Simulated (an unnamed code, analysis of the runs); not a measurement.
# Scatterers in a linear Ag chain, part 2 of 2

Wanted: T(E), conductance and thermopower of the chain with each of a few defects.

unnamed code; DFT PBE, plane waves, PAW; relaxation of a chain's period (the session's first sound run).

So far, transmission at the energy nearest the Fermi level, one spin: step 5 (transmission between the leads, 13 atoms, defect S placed …) 0.401. Also channels at the energy nearest the Fermi level, one spin: step 3 (bands of the perfect wire) 1.

### Step 7. Transmission, 12 atoms, defect one atom moved sideways, not relaxed

This step: DFT PBE, plane waves, PAW; transmission of a junction in a chain (unnamed code).

System of this step: linear Ag chain, one atom moved sideways, not relaxed. The cell holds 12 atoms: 12 Ag. Its edges and angles: a = 7.500 Å, b = 7.500 Å, c = 31.837 Å, α = 90.0°, β = 90.0°, γ = 90.0°. Regions: held atoms, 8 atoms (8 Ag); free atoms, 4 atoms (4 Ag). Vacuum lies along a and b. The structure's axis is c.

The transmission is computed for this geometry in the same way.

input.yaml

```yaml
crystal:
  lattice:
    - [7.5, 0.0, 0.0]
    - [0.0, 7.5, 0.0]
    - [0.0, 0.0, 31.8372231622]
  atoms:
    - { symbol: Ag, position: [0.5, 0.5, 0.0] }
    - { symbol: Ag, position: [0.5, 0.5, 0.083333333] }
    - { symbol: Ag, position: [0.5, 0.5, 0.166666667] }
    - { symbol: Ag, position: [0.5, 0.5, 0.25] }
    - { symbol: Ag, position: [0.5, 0.5, 0.333333333] }
    - { symbol: Ag, position: [0.5, 0.5, 0.416666667] }
    - { symbol: Ag, position: [0.606666667, 0.5, 0.5] }
    - { symbol: Ag, position: [0.5, 0.5, 0.583333333] }
    - { symbol: Ag, position: [0.5, 0.5, 0.666666667] }
    - { symbol: Ag, position: [0.5, 0.5, 0.75] }
    - { symbol: Ag, position: [0.5, 0.5, 0.833333333] }
    - { symbol: Ag, position: [0.5, 0.5, 0.916666667] }
kpoints:
  mp_grid: { grid: [1, 1, 4] }
scf:
  occupations: { method: fermi_dirac, width: 0.05 }
hamiltonian:
  xc: pbe
output:
  transmission:
    e_range: [-2, 2]
    de: 0.035
    kmesh: [1, 1]
    reduced_basis: true
    leads: [[11, 0]]
  dos: { projected: true, e_range: [-4, 3] }
  write_potential: true
  write_density: true
  volumetric_format: npy
```

Launch:

```console
> dft run input.yaml --threads 4 --pin off --max-ram 8192MiB --backend cpu --events-out ev --progress --plain --runs-dir out
```

The job ended after 32 s (4 threads of Arm Neoverse V2, shared host; peak memory 2.8 GiB; 2 min of CPU time).

This step gave:

- energy at zero smearing: -91070.6091 eV
- transmission at the energy nearest the Fermi level, one spin: 0.9990
- step of the lead's Hamiltonian: 4.4 meV
- conductance of the junction: 0.9990 G₀

Transmission, one spin against energy, zero at the Fermi level:

| energy (eV) | transmission, one spin |
| --- | --- |
| -2.000 | 1.15 |
| -1.895 | 0.0286 |
| -1.790 | 0.0238 |
| -1.685 | 0 |
| -1.615 | 0 |
| -1.510 | 0 |
| -1.405 | 0 |
| -1.300 | 0 |
| -1.195 | 0 |
| -1.090 | 0.885 |
| -0.985 | 0.997 |
| -0.915 | 0.999 |
| -0.810 | 1.000 |
| -0.705 | 1.000 |
| -0.600 | 1.000 |
| -0.495 | 1.000 |
| -0.390 | 1.000 |
| -0.285 | 1.000 |
| -0.215 | 1.000 |
| -0.110 | 0.999 |
| -0.005 | 0.999 |
| 0.100 | 0.998 |
| 0.205 | 0.997 |
| 0.310 | 0.996 |
| 0.415 | 0.994 |
| 0.485 | 0.993 |
| 0.590 | 0.991 |
| 0.695 | 0.990 |
| 0.800 | 0.988 |
| 0.905 | 0.986 |
| 1.010 | 0.984 |
| 1.115 | 0.982 |
| 1.185 | 0.981 |
| 1.290 | 0.979 |
| 1.395 | 0.977 |
| 1.500 | 0.975 |
| 1.605 | 0.972 |
| 1.710 | 0.970 |
| 1.815 | 0.968 |
| 1.885 | 0.966 |

The open channels of the lead, one spin by energy, zero at the Fermi level:

| energy (eV) | open channels of the lead, one spin |
| --- | --- |
| -2.000 | 3 |
| -1.790 | 1 |
| -1.615 | 0 |
| -1.405 | 0 |
| -1.195 | 0 |
| -0.985 | 1 |
| -0.810 | 1 |
| -0.600 | 1 |
| -0.390 | 1 |
| -0.215 | 1 |
| -0.005 | 1 |
| 0.205 | 1 |
| 0.415 | 1 |
| 0.590 | 1 |
| 0.800 | 1 |
| 1.010 | 1 |
| 1.185 | 1 |
| 1.395 | 1 |
| 1.605 | 1 |
| 1.815 | 1 |

Projected DOS an atom over height of the atomic layer and energy from the Fermi level. Layers: Ag Ag Ag Ag Ag Ag Ag Ag Ag Ag Ag Ag (hydrogen named only where alone); broadened by a Gaussian of 0.15 eV, since few k-points sample the long cell.

Ten even steps from '0' (0.1 states/eV) to '9' (9.9 states/eV), each cell a mean:
```
000000000000
000000000000
000000000000
000000000000
000000000000
000000000000
000000000000
000000000000
000000000000
111111011111
000000000000
000000000000
000000000000
222221112222
333333233333
555555455555
999999999999
666656965666
222223432222
232333333323
222222122222
000001110000
```
Columns: height of the atomic layer (Å) from 0 to 29.2; rows upwards: energy from the Fermi level (eV) from -3.98 to 1.47.

The conductance is 0.999 G₀, with 1 channel a spin open in the lead. The lead's Hamiltonian steps by 4.4 meV, which the program lets pass, though it counts in the error estimate.

### Step 8. Conductance and thermopower from T(E), 12 atoms

This step: Landauer integrals over the computed T(E), interpolated linearly between its energies (analysis of the runs above).

This step gave:

```
conductance at 300 K, interpolated from T(E) : 0.9990 G₀
thermopower at 300 K                         : 0.04021 μV/K
Lorenz number over L0                        : 0.9993
```

T(E) held rigid; rough near sharp steps of T(E). Conductance at 300 K against shift of the leads' level:

| shift of the leads' level (eV) | conductance at 300 K (G₀) |
| --- | --- |
| -1.25 | 0.00394 |
| -1.15 | 0.155 |
| -1.10 | 0.532 |
| -1.00 | 0.974 |
| -0.95 | 0.994 |
| -0.85 | 0.999 |
| -0.80 | 1.000 |
| -0.70 | 1.000 |
| -0.60 | 1.000 |
| -0.55 | 1.000 |
| -0.45 | 1.000 |
| -0.40 | 1.000 |
| -0.30 | 1.000 |
| -0.25 | 1.000 |
| -0.15 | 1.000 |
| -0.05 | 0.999 |
| 0.00 | 0.999 |
| 0.10 | 0.998 |
| 0.15 | 0.998 |
| 0.25 | 0.997 |
| 0.30 | 0.996 |
| 0.40 | 0.995 |
| 0.45 | 0.994 |
| 0.55 | 0.992 |
| 0.65 | 0.990 |
| 0.70 | 0.990 |
| 0.80 | 0.988 |
| 0.85 | 0.987 |
| 0.95 | 0.985 |
| 1.00 | 0.984 |
| 1.10 | 0.983 |
| 1.20 | 0.981 |
| 1.25 | 0.980 |
| 1.35 | 0.978 |
| 1.40 | 0.977 |
| 1.50 | 0.975 |
| 1.55 | 0.974 |
| 1.65 | 0.971 |

T(E) held rigid; rough near sharp steps of T(E). Thermopower at 300 K against shift of the leads' level:

| shift of the leads' level (eV) | thermopower at 300 K (μV/K) |
| --- | --- |
| -1.25 | -551 |
| -1.15 | -230 |
| -1.10 | -105 |
| -1.00 | -9.03 |
| -0.95 | -2.02 |
| -0.85 | -0.127 |
| -0.80 | -0.0387 |
| -0.70 | -9.8e-4 |
| -0.60 | 0.00546 |
| -0.55 | 0.00440 |
| -0.45 | 0 |
| -0.40 | -5.8e-4 |
| -0.30 | 0.00175 |
| -0.25 | 0.00489 |
| -0.15 | 0.0149 |
| -0.05 | 0.0305 |
| 0.00 | 0.0402 |
| 0.10 | 0.0620 |
| 0.15 | 0.0732 |
| 0.25 | 0.0936 |
| 0.30 | 0.102 |
| 0.40 | 0.115 |
| 0.45 | 0.119 |
| 0.55 | 0.124 |
| 0.65 | 0.127 |
| 0.70 | 0.127 |
| 0.80 | 0.128 |
| 0.85 | 0.128 |
| 0.95 | 0.130 |
| 1.00 | 0.132 |
| 1.10 | 0.136 |
| 1.20 | 0.141 |
| 1.25 | 0.144 |
| 1.35 | 0.150 |
| 1.40 | 0.153 |
| 1.50 | 0.159 |
| 1.55 | 0.162 |
| 1.65 | 0.168 |

The two levels move by half the bias each and T(E) is held rigid. Current from the zero-bias T(E) against bias:

| bias (V) | current from the zero-bias T(E) (μA) |
| --- | --- |
| 0.000 | 0 |
| 0.100 | 7.74 |
| 0.200 | 15.5 |
| 0.300 | 23.2 |
| 0.400 | 31.0 |
| 0.500 | 38.7 |
| 0.600 | 46.4 |
| 0.700 | 54.2 |
| 0.800 | 61.9 |
| 0.900 | 69.6 |
| 1.000 | 77.3 |
| 1.100 | 85.0 |
| 1.200 | 92.8 |
| 1.300 | 100 |
| 1.400 | 108 |
| 1.500 | 116 |
| 1.600 | 124 |
| 1.700 | 131 |
| 1.800 | 139 |
| 1.900 | 147 |
| 2.000 | 154 |

The thermopower is 0.0402 μV/K. The Lorenz ratio is 1.00, where the Wiedemann-Franz law gives 1. Moving the level by up to 0.1 eV either way gives 0.022 to 0.062 μV/K.

### Step 9. A varied input

This step: DFT PBE, plane waves, PAW; transmission of a junction in a chain; changed: output.transmission.e_range = [-5, 2], output.transmission.de = 0.02, output.transmission.temperature = 77.0 (unnamed code).

System of this step: linear Ag chain, S placed at the side, top site. The cell holds 13 atoms: 12 Ag and 1 S. Its edges and angles: a = 7.500 Å, b = 7.500 Å, c = 31.837 Å, α = 90.0°, β = 90.0°, γ = 90.0°. Regions: held atoms, 7 atoms (7 Ag); free atoms, 6 atoms (5 Ag and 1 S). Vacuum lies along a and b. The structure's axis is c.

The atoms of the transmission run (S placed at the side, top site) are kept and the input is varied, to see whether the result depends on it. The ELF is not written this time.

input.yaml

```yaml
crystal:
  lattice:
    - [7.5, 0.0, 0.0]
    - [0.0, 7.5, 0.0]
    - [0.0, 0.0, 31.8372231622]
  atoms:
    - { symbol: Ag, position: [0.5, 0.5, 0.0] }
    - { symbol: Ag, position: [0.5, 0.5, 0.083333333] }
    - { symbol: Ag, position: [0.5, 0.5, 0.166666667] }
    - { symbol: Ag, position: [0.5, 0.5, 0.25] }
    - { symbol: Ag, position: [0.5, 0.4962466209, 0.3380280666] }
    - { symbol: Ag, position: [0.5, 0.5122808446, 0.4256416583] }
    - { symbol: Ag, position: [0.5, 0.2886868398, 0.5] }
    - { symbol: Ag, position: [0.5, 0.5122808446, 0.5743583417] }
    - { symbol: Ag, position: [0.5, 0.4962466209, 0.6619719334] }
    - { symbol: Ag, position: [0.5, 0.5, 0.75] }
    - { symbol: Ag, position: [0.5, 0.5, 0.833333333] }
    - { symbol: Ag, position: [0.5, 0.5, 0.916666667] }
    - { symbol: S, position: [0.5, 0.5991282993, 0.5] }
kpoints:
  mp_grid: { grid: [1, 1, 4] }
scf:
  occupations: { method: fermi_dirac, width: 0.05 }
hamiltonian:
  xc: pbe
output:
  transmission:
    e_range: [-5, 2]
    de: 0.02
    kmesh: [1, 1]
    reduced_basis: true
    leads: [[11, 0]]
    temperature: 77.0
  dos: { projected: true, e_range: [-4, 3] }
  write_potential: true
  write_density: true
  volumetric_format: npy
```

It took 2.3 min on 4 threads; peak memory 3.4 GiB.

Numbers from this step:

```yaml
energy_at_zero_smearing: -91973.2428 eV
transmission_at_the_energy_nearest_the_fermi_level_one_spin: 0.3998
step_of_the_lead_s_hamiltonian: 86.2 meV
```

The transmission, one spin by energy, zero at the Fermi level:

| energy (eV) | transmission, one spin |
| --- | --- |
| -5.000 | 0 |
| -4.800 | 0 |
| -4.600 | 0.00286 |
| -4.400 | 0.00396 |
| -4.200 | 0.0150 |
| -4.000 | 0.959 |
| -3.800 | 0.465 |
| -3.600 | 0.868 |
| -3.400 | 1.01 |
| -3.280 | 2.57 |
| -3.200 | 1.47 |
| -3.000 | 0.604 |
| -2.800 | 0.297 |
| -2.600 | 0.854 |
| -2.520 | 1.09 |
| -2.400 | 0.701 |
| -2.200 | 0.170 |
| -2.000 | 0.0229 |
| -1.800 | 6.1e-4 |
| -1.600 | 0 |
| -1.400 | 0 |
| -1.200 | 0 |
| -1.000 | 0.00605 |
| -0.800 | 0.0533 |
| -0.600 | 0.140 |
| -0.400 | 0.238 |
| -0.200 | 0.376 |
| 0.000 | 0.400 |
| 0.200 | 0.336 |
| 0.400 | 0.299 |
| 0.600 | 0.317 |
| 0.800 | 0.418 |
| 1.000 | 0.707 |
| 1.140 | 1.000 |
| 1.200 | 0.879 |
| 1.400 | 0.0857 |
| 1.600 | 5.5e-5 |
| 1.800 | 0.00980 |
| 2.000 | 0.0191 |

The open channels of the lead, one spin by energy, zero at the Fermi level:

| energy (eV) | open channels of the lead, one spin |
| --- | --- |
| -4.7600 | 0 |
| -4.5000 | 1 |
| -4.2600 | 1 |
| -4.0000 | 1 |
| -3.7600 | 1 |
| -3.5000 | 3 |
| -3.2600 | 3 |
| -3.0000 | 3 |
| -2.7600 | 3 |
| -2.5000 | 5 |
| -2.2600 | 3 |
| -2.0000 | 3 |
| -1.7600 | 1 |
| -1.5000 | 0 |
| -1.2600 | 0 |
| -1.0000 | 1 |
| -0.7600 | 1 |
| -0.5000 | 1 |
| -0.2600 | 1 |
| 0.0000 | 1 |
| 0.2400 | 1 |
| 0.5000 | 1 |
| 0.7400 | 1 |
| 1.0000 | 1 |
| 1.2400 | 1 |
| 1.5000 | 1 |
| 1.7400 | 1 |
| 2.0000 | 1 |

It took 2.3 min against 47 s for the run it varies; the program gives no conductance for this window, step and temperature, so that result is lost.

The transmission at the energy nearest the Fermi level, one spin, channels at the energy nearest the Fermi level, one spin and step of the lead's Hamiltonian stay within 0.2 % plus 0.001 of the run it varies.

### Step 10. Outcome

```
conductance of the perfect wire                   : 1.000 G₀
conductance, S placed at the side, top site       : 0.397 G₀
thermopower, S placed at the side, top site       : 3.51 μV/K
conductance, one atom moved sideways, not relaxed : 0.999 G₀
thermopower, one atom moved sideways, not relaxed : 0.0402 μV/K
```

In words: The lowest conductance comes with S placed at the side, top site (0.397 G₀) and the highest with one atom moved sideways, not relaxed (0.999 G₀). With S placed at the side, top site, 40 % of the conductance of that run's own lead (1.000 G₀) is left. With one atom moved sideways, not relaxed, 100 % of the conductance of that run's own lead (1.000 G₀) is left, so it scatters little at the Fermi level. Transport is coherent and elastic here: the atoms are frozen, so scattering by vibrations plays no part. Adsorbates are named by the site where they were placed; the distances after each relaxation show where they ended. The free region is short: held atoms still bear up to 0.4 eV/Å after a relaxation. In 2 runs the program finds the step of the lead's Hamiltonian too large, so longer leads may change the transmission. The adsorbed S moved by 1.7 Å in the relaxation, so the site named is where it was put. The program marked the mesh across the current as unconverged: one point across may be too few, as where atoms come near their images or a face has no vacuum. The lead's cell of one atom keeps the chain straight and evenly spaced; a zigzag or dimerised form may lie lower.

[Logs are printed without paths, hosts, clocks, repeated set-up lines and the standing remarks that a program may print on its own settings, such as how far it seeks lower states.]

[Hosts, paths, dates, database ids (printed as entryN), source tags and the programs' standing remarks are cut or masked in the printed files.]
